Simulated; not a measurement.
# Pulling apart: O, between Co atomic chains, part 2 of 4

When does the contact break, and what does it conduct before?

DFT PBE, plane waves, PAW; relaxation of a junction, electrodes held but for their tips (the session's first sound run).

So far. Step 2 (Relaxing the junction, displacement 0 Å): The largest force component on a free atom ends at 0.066 eV/Å, under the limit of 0.07. The apex atoms end 3.49 Å apart, and their nearest bridge atoms lie at 1.74 Å (Co–O) and 1.74 Å (Co–O).

In doubt: warnings of the run leave room for a lower electronic state (steps 4, 5), so energies may not be the lowest and differences between runs may mislead.

**3. The open system, displacement 0 Å**

This step: DFT PBE, plane waves, PAW; transmission of a junction between electrodes.

The cell is now read as a scatterer between two semi-infinite leads, named by two sites one period apart. The scattering states in its self-consistent potential are matched to the leads' states at each energy. One point across is taken, as for a wire in vacuum.

Contents of input.yaml:

```yaml
crystal:
  lattice:
    - [7.0, 0.0, 0.0]
    - [0.0, 7.0, 0.0]
    - [0.0, 0.0, 27.298]
  atoms:
    - { symbol: Co, position: [0.5, 0.5, 2.0e-10], spin: 2.0 }
    - { symbol: Co, position: [0.5, 0.5, 0.0787603487], spin: 2.0 }
    - { symbol: Co, position: [0.5, 0.5, 0.1575206972], spin: 2.0 }
    - { symbol: Co, position: [0.5, 0.5, 0.2362810462], spin: 2.0 }
    - { symbol: Co, position: [0.5, 0.5, 0.3190293645], spin: 2.08 }
    - { symbol: Co, position: [0.5, 0.5, 0.3967673186], spin: 2.01 }
    - { symbol: O, position: [0.5, 0.5, 0.4606198257], spin: 0.27 }
    - { symbol: Co, position: [0.5, 0.5, 0.5244723328], spin: 2.01 }
    - { symbol: Co, position: [0.5, 0.5, 0.6022102869], spin: 2.08 }
    - { symbol: Co, position: [0.5, 0.5, 0.6849586052], spin: 2.0 }
    - { symbol: Co, position: [0.5, 0.5, 0.7637189542], spin: 2.0 }
    - { symbol: Co, position: [0.5, 0.5, 0.8424793027], spin: 2.0 }
    - { symbol: Co, position: [0.5, 0.5, 0.9212396512], spin: 2.0 }
magnetization:
  spin_polarized: true
kpoints:
  mp_grid: { grid: [1, 1, 4] }
scf:
  occupations: { method: fermi_dirac, width: 0.05 }
hamiltonian:
  xc: pbe
output:
  transmission:
    leads: [[12, 0]]
    e_range: [-0.5, 0.5]
    de: 0.05
    kmesh: [1, 1]
    reduced_basis: true
  write_potential: true
  write_density: true
  volumetric_format: npy
basis:
  ecutwfc: "340 eV"
```

Command:

```bash
$ dft run input.yaml --threads 8 --pin off --max-ram 16384MiB --backend cpu --events-out ev --progress --plain --runs-dir out
```

Numbers of over 12 decimals in the logs are rounded to 6 here.

The log of the run:

```text
[...]
Crystal: 13 atoms, lattice volume = 1337.602 Å³
Basis set: ecut = 340 eV, 19079 PW (Γ)
Bands: 141, of which v1, the nominal top of the filled ones, is band 105 counted from 1 (104 counted from 0)
Symmetry: 16 space group operations
[...]
k-points: 3 of 4
[...]
Starting moments: Σ|m| = 24.45 μB on 13 of 13 sites
[...]
SCF iter   1: F=—  HF=-62027.771004 eV  |F-HF|=—  |Δ(HF+E_count)|=         —  Δρ=3.62e-2 (↑3.62e-2 ↓1.50e-2)  dr2=1.72e1  dr2_m=6.00e0  M=28.686 μB ∫|m|=28.918 μB  β_m=0.30  ethr=3.10e-3  ⟨swp⟩=7.5  Hψ=3602  notcnv=0  defer=6
[...]
SCF iter  16: F=-62043.614596 eV  HF=-62043.614596 eV  |F-HF|=8.06e-8  |Δ(HF+E_count)|=   3.33e-8  Δρ=2.50e-6 (↑8.45e-7 ↓2.50e-6)  dr2=9.37e-8  dr2_m=1.40e-8  M=27.818 μB ∫|m|=28.264 μB  ethr=1.81e-11  ⟨swp⟩=10.7  Hψ=3814  notcnv=0
SCF 1 converged in 16 iterations: F = -62043.614596 eV  dr2 = 9.37e-8
[...]
transmission: 62 of 372 steps passed
transmission: 93 of 372 steps passed
[...]
transmission: 372 of 372 steps passed
Symmetry: 8 space group operations
[...]
SCF iter  15: F=-62043.677107 eV  HF=-62043.677107 eV  |F-HF|=2.28e-9  |Δ(HF+E_count)|=  2.18e-11  Δρ=3.18e-7 (↑1.81e-7 ↓3.18e-7)  dr2=2.43e-9  dr2_m=2.67e-10  M=27.808 μB ∫|m|=28.267 μB  ethr=1.14e-12  ⟨swp⟩=1.0  Hψ=2367  notcnv=0
SCF 2 converged in 15 iterations: F = -62043.677107 eV  dr2 = 2.43e-9
[...]
SCF iter   2: F=-62043.677107 eV  HF=-62043.677107 eV  |F-HF|=6.33e-10  |Δ(HF+E_count)|=  2.11e-10  Δρ=1.59e-7 (↑9.26e-8 ↓1.59e-7)  dr2=7.43e-10  dr2_m=1.01e-10  M=27.808 μB ∫|m|=28.267 μB  ethr=1.14e-12  ⟨swp⟩=7.8  Hψ=2439  notcnv=0
SCF 3 converged in 2 iterations: F = -62043.677107 eV  dr2 = 7.43e-10
transmission: 62 of 372 steps passed
transmission: 93 of 372 steps passed
[...]
transmission: 372 of 372 steps passed
Symmetry: 4 space group operations
k-points: 3 of 4 (time reversal used)
[...]
SCF iter   4: F=—  HF=-62043.677107 eV  |F-HF|=—  |Δ(HF+E_count)|=   2.97e-3  Δρ=1.40e-4 (↑1.16e-5 ↓1.40e-4)  dr2=9.17e-4  dr2_m=5.21e-5  M=27.807 μB ∫|m|=28.267 μB  ethr=4.76e-7  ⟨swp⟩=1.0  Hψ=1823  notcnv=0
an SCF along what the orbitals of the run's state read of its open shells (or to have them read: on a GPU, or by another smearing), with 12 of the crystal's symmetry operations given up, reached no lower state that the run goes on to. This is no proof of a minimum
[...]
SCF iter   4: F=—  HF=-62043.676516 eV  |F-HF|=—  |Δ(HF+E_count)|=   1.12e-2  Δρ=1.09e-4 (↑1.98e-5 ↓1.09e-4)  dr2=4.85e-4  dr2_m=3.56e-5  M=27.808 μB ∫|m|=28.254 μB  ethr=4.76e-7  ⟨swp⟩=1.0  Hψ=2445  notcnv=0
[...]
WARN: The output density's exchange-correlation potential varies sharply where the density is thin. Do not read a vacuum level from v_tot or v_xc, or from such a field of the output density. On a cell that repeats whose density bears no net charge and no dipole along the vacuum's axis use v_es (v_loc + v_h of the components); under efield.dipole_correction with no amplitude use v_es + v_field, which holds any externa [...]
SCF converged after 2 iterations
Stability not told: the SCF's own minimisation came to no verdict on its close; the lowest value that the minimisation read is 2.6e-2 (residual 5.3e-2): no lower mode is shown, and none is ruled out
Magnetization: 27.8079 μB (118.9039 up, 91.0961 down)
Absolute magnetization: 28.2673 μB (∫|ρ↑−ρ↓|, with the PAW one-centre terms)
[...]
Per-site moments (μB) at R_I (Å): [(2.040007, 0.886875), (2.027939, 0.886875), (2.060766, 0.886875), (2.036240, 0.886875), (2.077429, 0.875362), (2.018468, 0.719006), (0.291846, 0.719006), (2.018468, 0.719006), (2.077429, 0.875362), (2.036240, 0.886875), (2.060766, 0.886875), (2.027939, 0.886875), (2.040007, 0.886875)]
Free energy (F): -62043.677107 eV
[...]
Internal energy: -62043.581978 eV  (E = F + TS)
E sigma→0 (E₀):  -62043.629543 eV
Entropy (-TS):   -0.095129 eV (-7.318 meV/atom)
Fermi energy:    -2.252640 eV
[...]
--- Band table (eV; the first three rows and the last of 6) ---
  k-point 0 ↑: bands = [... 101 lower, -3.8619, -3.8538, -3.8363, -3.7528, -3.6466, -3.6466, -3.6103, -3.5214, ... 32 higher]
  k-point 1 ↑: bands = [... 101 lower, -3.8798, -3.8620, -3.8541, -3.7496, -3.7496, -3.7490, -3.5804, -3.4369, ... 32 higher]
  k-point 2 ↑: bands = [... 101 lower, -3.8891, -3.8808, -3.8808, -3.8620, -3.8542, -3.7325, -3.5719, -3.4193, ... 32 higher]
  k-point 2 ↓: bands = [... 101 lower, -1.6247, -1.6184, -1.5835, -1.5765, -1.5626, -1.5580, -1.5324, -1.5252, ... 32 higher]
--- Transmission ---
  basis      : 349 plane waves across, 31 finite elements along
  points     : 1, standing for a mesh of 1 x 1
  energies   : 21 from -0.500000 to 0.500000 eV about the Fermi level, 0.050000 eV apart; the leads are filled to 0.000000 eV, and channels, transmission and decay are at 0.000000 eV
  crystal 0  : Co1, at the sites [12, 0], period 2.1500 Å, over 17.20 Å; its Hamiltonian steps by up to 43.6 meV: too much for a lead, lay more layers or, if its atoms are ordered, name the step of that order
    offset         : up to 0.0000 Å between an atom of the period and one for which it stands
    channels       : 1.000000e0 up, 4.000000e0 down
    conductance    : none, the energies end too early or step too widely for 300 K: set another output.transmission.e_range or a lower de, or, where they end at an eighth of basis.ecutwfc, a higher one
  junction   : crystal 0 to crystal 0, -0.38 to 24.77 Å
    transmission   : 3.030917e-1 up, 1.657519e0 down
    error estimate : 2.306593e-5 up, 1.025125e-4 down from the reduction of the transverse basis, at the most 7.892709e-4 at -0.500000 eV
[...]
```

Elapsed: 6.5 min, on 8 threads of Arm Neoverse V2, shared host; peak memory 4.3 GiB.

Numbers from this step:

```
energy at zero smearing                                       : -62043.6295 eV
total moment                                                  : 27.81 μB
absolute moment                                               : 28.27 μB
transmission at the energy nearest the Fermi level, spin up   : 0.3031
transmission at the energy nearest the Fermi level, spin down : 1.658
channels at the energy nearest the Fermi level, spin up       : 1
channels at the energy nearest the Fermi level, spin down     : 4
step of the lead's Hamiltonian                                : 43.6 meV
```

The transmission by energy, zero at the Fermi level:

| energy (eV) | spin up | spin down |
| --- | --- | --- |
| -0.500 | 0.476 | 1.69 |
| -0.450 | 0.449 | 1.58 |
| -0.400 | 0.425 | 1.50 |
| -0.350 | 0.404 | 1.46 |
| -0.300 | 0.385 | 1.44 |
| -0.250 | 0.368 | 1.45 |
| -0.200 | 0.353 | 1.47 |
| -0.150 | 0.338 | 1.51 |
| -0.100 | 0.326 | 1.55 |
| -0.050 | 0.314 | 1.60 |
| 0.000 | 0.303 | 1.66 |
| 0.050 | 0.293 | 1.72 |
| 0.100 | 0.284 | 1.79 |
| 0.150 | 0.276 | 1.88 |
| 0.200 | 0.269 | 1.97 |
| 0.250 | 0.262 | 2.07 |
| 0.300 | 0.256 | 2.17 |
| 0.350 | 0.251 | 2.28 |
| 0.400 | 0.246 | 2.39 |
| 0.450 | 0.241 | 2.50 |
| 0.500 | 0.237 | 2.60 |

Open channels of the lead against energy, zero at the Fermi level:

| energy (eV) | spin up | spin down |
| --- | --- | --- |
| -0.500 | 1 | 5 |
| -0.450 | 1 | 5 |
| -0.400 | 1 | 5 |
| -0.350 | 1 | 5 |
| -0.300 | 1 | 5 |
| -0.250 | 1 | 5 |
| -0.200 | 1 | 5 |
| -0.150 | 1 | 5 |
| -0.100 | 1 | 5 |
| -0.050 | 1 | 4 |
| 0.000 | 1 | 4 |
| 0.050 | 1 | 4 |
| 0.100 | 1 | 4 |
| 0.150 | 1 | 5 |
| 0.200 | 1 | 5 |
| 0.250 | 1 | 5 |
| 0.300 | 1 | 5 |
| 0.350 | 1 | 5 |
| 0.400 | 1 | 5 |
| 0.450 | 1 | 5 |
| 0.500 | 1 | 5 |

The transmission at the computed energy nearest the Fermi level is 0.303 and 1.66 for spin up and down, with 1 spin-up and 4 spin-down channels open in the lead. The lead's Hamiltonian steps by 43.6 meV, which the program calls too much for a lead.

**4. Relaxing the junction, displacement 0.3 Å**

This step: DFT PBE, plane waves, PAW; relaxation of a junction, electrodes held but for their tips.

The electrodes are moved to a displacement of 0.3 Å, starting from the last relaxed geometry, with the added length put in thirds behind each tip atom and into one gap between the tips; the free atoms then relax.

The cell differs from the one that the last finished run ended in (c 27.298 → 27.598 Å).

Contents of input.yaml:

```yaml
crystal:
  lattice:
    - [7.0, 0.0, 0.0]
    - [0.0, 7.0, 0.0]
    - [0.0, 0.0, 27.598]
  atoms:
    - { symbol: Co, position: [0.5, 0.5, 0.0], spin: 2.04 }
    - { symbol: Co, position: [0.5, 0.5, 0.077904196], spin: 2.03 }
    - { symbol: Co, position: [0.5, 0.5, 0.155808392], spin: 2.06 }
    - { symbol: Co, position: [0.5, 0.5, 0.233712588], spin: 2.03 }
    - { symbol: Co, position: [0.5, 0.5, 0.315561403], spin: 2.08 }
    - { symbol: Co, position: [0.5, 0.5, 0.396077769], spin: 2.01 }
    - { symbol: O, position: [0.5, 0.5, 0.459236177], spin: 0.27 }
    - { symbol: Co, position: [0.5, 0.5, 0.526018035], spin: 2.01 }
    - { symbol: Co, position: [0.5, 0.5, 0.606534401], spin: 2.08 }
    - { symbol: Co, position: [0.5, 0.5, 0.688383216], spin: 2.03 }
    - { symbol: Co, position: [0.5, 0.5, 0.766287413], spin: 2.06 }
    - { symbol: Co, position: [0.5, 0.5, 0.844191608], spin: 2.03 }
    - { symbol: Co, position: [0.5, 0.5, 0.922095804], spin: 2.04 }
magnetization:
  spin_polarized: true
kpoints:
  mp_grid: { grid: [1, 1, 1] }
scf:
  occupations: { method: fermi_dirac, width: 0.1 }
hamiltonian:
  xc: pbe
relax:
  constraints: [{ sites: [0, 1, 2, 3, 9, 10, 11, 12] }]
  f_tol: 0.07
  max_steps: 30
basis:
  ecutwfc: "340 eV"
```

The log of the run:

```text
[...]
Crystal: 13 atoms, lattice volume = 1352.302 Å³
Basis set: ecut = 340 eV, 19247 PW (Γ), exchange–correlation on 90×90×360 points (8 copies of the dense FFT grid, shifted against one another)
Bands: 141, of which v1, the nominal top of the filled ones, is band 105 counted from 1 (104 counted from 0)
Symmetry: 8 space group operations
[...]
- { symbol: Co, position: [0.5, 0.5, 0.320048] }
    - { symbol: Co, position: [0.5, 0.5, 0.397262] }
    - { symbol: O, position: [0.5, 0.5, 0.461069] }
    - { symbol: Co, position: [0.5, 0.5, 0.524880] }
    - { symbol: Co, position: [0.5, 0.5, 0.602074] }
    - { symbol: Co, position: [0.5, 0.5, 0.688383216] }
    - { symbol: Co, position: [0.5, 0.5, 0.766287413] }
    - { symbol: Co, position: [0.5, 0.5, 0.844191608] }
    - { symbol: Co, position: [0.5, 0.5, 0.922095804] }
[key lines of the parts left out:]
SCF converged after 9 iterations
Magnetization: 27.9194 μB (118.9597 up, 91.0403 down)
Free energy (F): -62043.782694 eV
Fermi energy:    -2.284999 eV
```

Elapsed: 13 s, on 8 threads; peak memory 1.3 GiB.

Relaxation path:

| step | energy less that of the first step (eV) | largest force component (eV/Å) |
| --- | --- | --- |
| 1 | 0.0000 | 1.1198 |
| 2 | -0.0416 | 0.8653 |
| 3 | -0.1029 | 0.0764 |
| 4 | -0.1037 | 0.0258 |

The run keeps the 8 symmetry operations that it works with, so distortions that break them were not tested.

The atoms that moved most (Å):

| atom | dx | dy | dz | length |
| --- | --- | --- | --- | --- |
| Co5 | 0.000 | 0.000 | 0.124 | 0.124 |
| Co9 | 0.000 | 0.000 | -0.123 | 0.123 |
| O7 | 0.000 | 0.000 | 0.051 | 0.051 |
| Co6 | 0.000 | 0.000 | 0.033 | 0.033 |
| Co8 | 0.000 | 0.000 | -0.031 | 0.031 |

By hand: the energy changes by -0.0058 eV over 0.30 Å, a mean force of -0.019 eV/Å × 1.602 = -0.03 nN, on the relaxations' thin mesh.

The largest force component on a free atom ends at 0.026 eV/Å, under the limit of 0.07. The apex atoms end 3.52 Å apart, and their nearest bridge atoms lie at 1.76 Å (Co–O) and 1.76 Å (Co–O).

**5. Transmission, displacement 0.3 Å**

This step: DFT PBE, plane waves, PAW; transmission of a junction between electrodes.

The transmission is computed for this geometry in the same way.

Contents of input.yaml:

```yaml
crystal:
  lattice:
    - [7.0, 0.0, 0.0]
    - [0.0, 7.0, 0.0]
    - [0.0, 0.0, 27.598]
  atoms:
    - { symbol: Co, position: [0.5, 0.5, 0.0], spin: 2.04 }
    - { symbol: Co, position: [0.5, 0.5, 0.077904196], spin: 2.03 }
    - { symbol: Co, position: [0.5, 0.5, 0.155808392], spin: 2.06 }
    - { symbol: Co, position: [0.5, 0.5, 0.233712588], spin: 2.03 }
    - { symbol: Co, position: [0.5, 0.5, 0.3200483088], spin: 2.09 }
    - { symbol: Co, position: [0.5, 0.5, 0.3972616117], spin: 2.05 }
    - { symbol: O, position: [0.5, 0.5, 0.4610693909], spin: 0.27 }
    - { symbol: Co, position: [0.5, 0.5, 0.5248804633], spin: 2.05 }
    - { symbol: Co, position: [0.5, 0.5, 0.6020743256], spin: 2.09 }
    - { symbol: Co, position: [0.5, 0.5, 0.688383216], spin: 2.03 }
    - { symbol: Co, position: [0.5, 0.5, 0.766287413], spin: 2.06 }
    - { symbol: Co, position: [0.5, 0.5, 0.844191608], spin: 2.03 }
    - { symbol: Co, position: [0.5, 0.5, 0.922095804], spin: 2.04 }
magnetization:
  spin_polarized: true
kpoints:
  mp_grid: { grid: [1, 1, 4] }
scf:
  occupations: { method: fermi_dirac, width: 0.05 }
hamiltonian:
  xc: pbe
output:
  transmission:
    leads: [[12, 0]]
    e_range: [-0.5, 0.5]
    de: 0.05
    kmesh: [1, 1]
    reduced_basis: true
  write_potential: true
  write_density: true
  volumetric_format: npy
basis:
  ecutwfc: "340 eV"
```

The log of the run:

```text
[...]
Crystal: 13 atoms, lattice volume = 1352.302 Å³
Basis set: ecut = 340 eV, 19247 PW (Γ)
Bands: 141, of which v1, the nominal top of the filled ones, is band 105 counted from 1 (104 counted from 0)
Symmetry: 8 space group operations
[...]
k-points: 3 of 4 (time reversal used)
[...]
Starting moments: Σ|m| = 24.87 μB on 13 of 13 sites
[...]
SCF iter   1: F=—  HF=-62028.190823 eV  |F-HF|=—  |Δ(HF+E_count)|=         —  Δρ=3.51e-2 (↑3.51e-2 ↓1.43e-2)  dr2=1.76e1  dr2_m=5.41e0  M=28.806 μB ∫|m|=29.071 μB  β_m=0.30  ethr=3.10e-3  ⟨swp⟩=7.5  Hψ=3560  notcnv=0  defer=6
[...]
SCF iter  17: F=-62043.621105 eV  HF=-62043.621105 eV  |F-HF|=5.16e-9  |Δ(HF+E_count)|=   4.47e-9  Δρ=8.26e-7 (↑3.78e-7 ↓8.26e-7)  dr2=9.59e-9  dr2_m=2.01e-9  M=27.908 μB ∫|m|=28.452 μB  ethr=4.76e-11  ⟨swp⟩=11.5  Hψ=3509  notcnv=0
SCF 1 converged in 17 iterations: F = -62043.621105 eV  dr2 = 9.59e-9
[...]
transmission: 64 of 384 steps passed
transmission: 96 of 384 steps passed
[...]
transmission: 384 of 384 steps passed
Symmetry: 4 space group operations
[...]
SCF iter  13: F=-62043.683236 eV  HF=-62043.683236 eV  |F-HF|=1.45e-8  |Δ(HF+E_count)|=  7.28e-12  Δρ=9.63e-7 (↑4.36e-7 ↓9.63e-7)  dr2=1.48e-8  dr2_m=2.50e-9  M=27.902 μB ∫|m|=28.458 μB  ethr=7.07e-12  ⟨swp⟩=1.0  Hψ=2591  notcnv=0
SCF 2 converged in 13 iterations: F = -62043.683236 eV  dr2 = 1.48e-8
[...]
SCF iter   2: F=-62043.683236 eV  HF=-62043.683236 eV  |F-HF|=3.00e-9  |Δ(HF+E_count)|=  8.22e-10  Δρ=6.39e-7 (↑2.56e-7 ↓6.39e-7)  dr2=5.61e-9  dr2_m=1.73e-9  M=27.902 μB ∫|m|=28.458 μB  ethr=7.06e-12  ⟨swp⟩=8.2  Hψ=2563  notcnv=0
SCF 3 converged in 2 iterations: F = -62043.683236 eV  dr2 = 5.61e-9
transmission: 64 of 384 steps passed
transmission: 96 of 384 steps passed
[...]
transmission: 384 of 384 steps passed
[...]
SCF iter   4: F=—  HF=-62043.682644 eV  |F-HF|=—  |Δ(HF+E_count)|=   9.32e-3  Δρ=1.89e-4 (↑7.31e-5 ↓1.89e-4)  dr2=1.77e-3  dr2_m=8.75e-5  M=27.898 μB ∫|m|=28.439 μB  ethr=4.76e-7  ⟨swp⟩=1.0  Hψ=2455  notcnv=0
[...]
SCF converged after 2 iterations
[...]
Magnetization: 27.9018 μB (118.9509 up, 91.0491 down)
Absolute magnetization: 28.4588 μB (∫|ρ↑−ρ↓|, with the PAW one-centre terms)
[...]
Per-site moments (μB) at R_I (Å): [(2.044176, 0.886875), (2.018499, 0.886875), (2.072656, 0.886875), (2.049733, 0.886875), (2.097555, 0.879010), (2.058230, 0.726399), (0.292501, 0.726399), (2.058159, 0.726436), (2.097300, 0.878788), (2.049584, 0.886875), (2.072646, 0.886875), (2.018528, 0.886875), (2.044145, 0.886875)]
Free energy (F): -62043.683236 eV
[...]
Internal energy: -62043.602877 eV  (E = F + TS)
E sigma→0 (E₀):  -62043.643057 eV
Entropy (-TS):   -0.080359 eV (-6.181 meV/atom)
Fermi energy:    -2.269498 eV
[...]
--- Band table (eV; the first three rows and the last of 6) ---
  k-point 0 ↑: bands = [... 101 lower, -3.8766, -3.8714, -3.8684, -3.8005, -3.7512, -3.7512, -3.6390, -3.5461, ... 32 higher]
  k-point 1 ↑: bands = [... 101 lower, -3.8956, -3.8765, -3.8684, -3.8241, -3.8241, -3.7838, -3.6431, -3.4952, ... 32 higher]
  k-point 2 ↑: bands = [... 101 lower, -3.9242, -3.9225, -3.9204, -3.8765, -3.8684, -3.7576, -3.6589, -3.4527, ... 32 higher]
  k-point 2 ↓: bands = [... 101 lower, -1.6450, -1.6363, -1.6074, -1.5989, -1.5959, -1.5896, -1.5495, -1.5476, ... 32 higher]
--- Transmission ---
  basis      : 349 plane waves across, 32 finite elements along
  points     : 1, standing for a mesh of 1 x 1
[...]
channels       : 1.000000e0 up, 4.000000e0 down
[...]
junction   : crystal 0 to crystal 0, -0.38 to 25.07 Å
    transmission   : 2.878753e-1 up, 9.570036e-1 down
[...]
```

It took 5.5 min on 8 threads; peak memory 3.7 GiB.

This step gave:

```yaml
energy_at_zero_smearing: -62043.6431 eV
total_moment: 27.90 μB
absolute_moment: 28.46 μB
transmission_at_the_energy_nearest_the_fermi_level_spin_up: 0.2879
transmission_at_the_energy_nearest_the_fermi_level_spin_down: 0.9570
step_of_the_lead_s_hamiltonian: 45.5 meV
```

The transmission by energy, zero at the Fermi level:

| energy (eV) | spin up | spin down |
| --- | --- | --- |
| -0.500 | 0.413 | 1.38 |
| -0.450 | 0.393 | 1.07 |
| -0.400 | 0.375 | 0.862 |
| -0.350 | 0.360 | 0.768 |
| -0.300 | 0.346 | 0.734 |
| -0.250 | 0.334 | 0.733 |
| -0.200 | 0.323 | 0.753 |
| -0.150 | 0.313 | 0.786 |
| -0.100 | 0.304 | 0.832 |
| -0.050 | 0.295 | 0.888 |
| 0.000 | 0.288 | 0.957 |
| 0.050 | 0.281 | 1.04 |
| 0.100 | 0.274 | 1.14 |
| 0.150 | 0.269 | 1.26 |
| 0.200 | 0.263 | 1.41 |
| 0.250 | 0.258 | 1.59 |
| 0.300 | 0.253 | 1.81 |
| 0.350 | 0.249 | 2.04 |
| 0.400 | 0.244 | 2.29 |
| 0.450 | 0.240 | 2.52 |
| 0.500 | 0.237 | 2.71 |

Site moment by atom:

| atom | site moment (μB) |
| --- | --- |
| Co1 | 2.04 |
| Co2 | 2.02 |
| Co3 | 2.07 |
| Co4 | 2.05 |
| Co5 | 2.10 |
| Co6 | 2.06 |
| O7 | 0.29 |
| Co8 | 2.06 |
| Co9 | 2.10 |
| Co10 | 2.05 |
| Co11 | 2.07 |
| Co12 | 2.02 |
| Co13 | 2.04 |

The transmission at the computed energy nearest the Fermi level is 0.288 and 0.957 for spin up and down, with 1 spin-up and 4 spin-down channels open in the lead. The lead's Hamiltonian steps by 45.5 meV, which the program calls too much for a lead.

[end of part 2 of 4]

[Logs are printed without paths, hosts, clocks, repeated set-up lines and the standing remarks that a program may print on its own settings, such as how far it seeks lower states.]

[Hosts, paths, dates, database ids (printed as entryN), source tags and the programs' standing remarks are cut or masked in the printed files.]
